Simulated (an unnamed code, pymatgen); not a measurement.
# Indexing a powder pattern

The list is the powder pattern of one crystalline phase, taken with neutrons of λ = 2.0775 Å (absorption by B left out). Its formula is TlB4Rh. Its calculated density is 7.93 g/cm³.

Simulated with pymatgen: kinematic powder neutron diffraction, constant wavelength, bound coherent scattering lengths of natural elements, Lorentz factor 1/(sin² θ cos θ), nuclear scattering alone; no thermal factor. Listed are lines of intensity 0.5 or more between 0° and 120°.

| 2θ (°) | I |
| --- | --- |
| 12.554 | 11.4 |
| 25.262 | 0.7 |
| 38.295 | 34.4 |
| 47.353 | 60.0 |
| 49.188 | 42.3 |
| 51.868 | 20.4 |
| 54.419 | 6.8 |
| 62.464 | 81.2 |
| 66.278 | 8.8 |
| 72.845 | 22.4 |
| 81.992 | 12.5 |
| 85.424 | 37.8 |
| 88.140 | 100.0 |
| 89.510 | 2.3 |
| 99.875 | 5.4 |
| 100.528 | 55.5 |
| 100.557 | 37.5 |
| 106.861 | 23.1 |
| 108.298 | 17.3 |
| 110.492 | 54.8 |
| 112.687 | 3.3 |
| 119.605 | 11.5 |

Q: What are the crystal system, the lattice parameters and the possible space groups?

A cell with hexagonal axes accounts for every line: 1/d² = 4(h² + hk + k²)/(3a²) + l²/c². Least squares over the listed lines gives 4/(3a²) = 0.149450 and 1/c² = 0.011079 Å⁻².

```
 2θ (°)  1/d² obs  hkl  1/d² calc
 12.554   0.01108  001    0.01108
 25.262   0.04432  002    0.04432
 38.295   0.09971  003    0.09971
 47.353   0.14945  100    0.14945
 49.188   0.16053  101    0.16053
 51.868   0.17726  004    0.17726
 54.419   0.19377  102    0.19377
 62.464   0.24916  103    0.24916
 66.278   0.27697  005    0.27697
 72.845   0.32671  104    0.32671
 81.992   0.39884  006    0.39884
 85.424   0.42642  105    0.42642
 88.140   0.44835  110    0.44835
 89.510   0.45943  111    0.45943
 99.875   0.54286  007    0.54286
100.528   0.54806  113    0.54806
100.557   0.54829  106    0.54829
106.861   0.59780  200    0.59780
108.298   0.60888  201    0.60888
110.492   0.62561  114    0.62561
112.687   0.64212  202    0.64212
119.605   0.69231  107    0.69231
```

Cell: a = 2.9869 Å, c = 9.5006 Å; volume 73.4 Å³.

In the true structure no condition holds for general hkl: the lattice is primitive. The space group sets no further condition on zones or rows. Absences alone leave P3, P-3, P312, P321, P3m1, P31m, P-31m, P-3m1, P6, P-6, P6/m, P622, P6mm, P-6m2, P-62m and P6/mmm; intensities must choose among them.

Z = ρV/(1.6605 M) = 7.93 × 73.4/(1.6605 × 350.53) = 1.00, so Z = 1.

Structure used (TlB₄Rh, P-6m2 (no. 187)):

```csv
site,atom,x,y,z
1e,Tl,2/3,1/3,0
1b,Rh,0,0,1/2
2i,B,2/3,1/3,0.3181
2g,B,0,0,0.2859
```

The structure is made up (other elements in a known structure type) and was relaxed with DFT (r2SCAN) in that symmetry; it need not be stable.

What the underlying runs cost (TlB4Rh), all on 4 threads of Arm Neoverse V1, shared host:

| program | run | level | atoms | k-mesh | cutoff | wall time |
| --- | --- | --- | --- | --- | --- | --- |
| pymatgen | neutron powder pattern | – | – | – | – | 1.6 s |
| unnamed code | cell relaxation | r2SCAN | 6 | 10×10×4 | 500 eV | 53 s |

[Logs are printed without paths, hosts, clocks, repeated set-up lines and the standing remarks that a program may print on its own settings, such as how far it seeks lower states.]

[A formula made up here can match a known compound.]
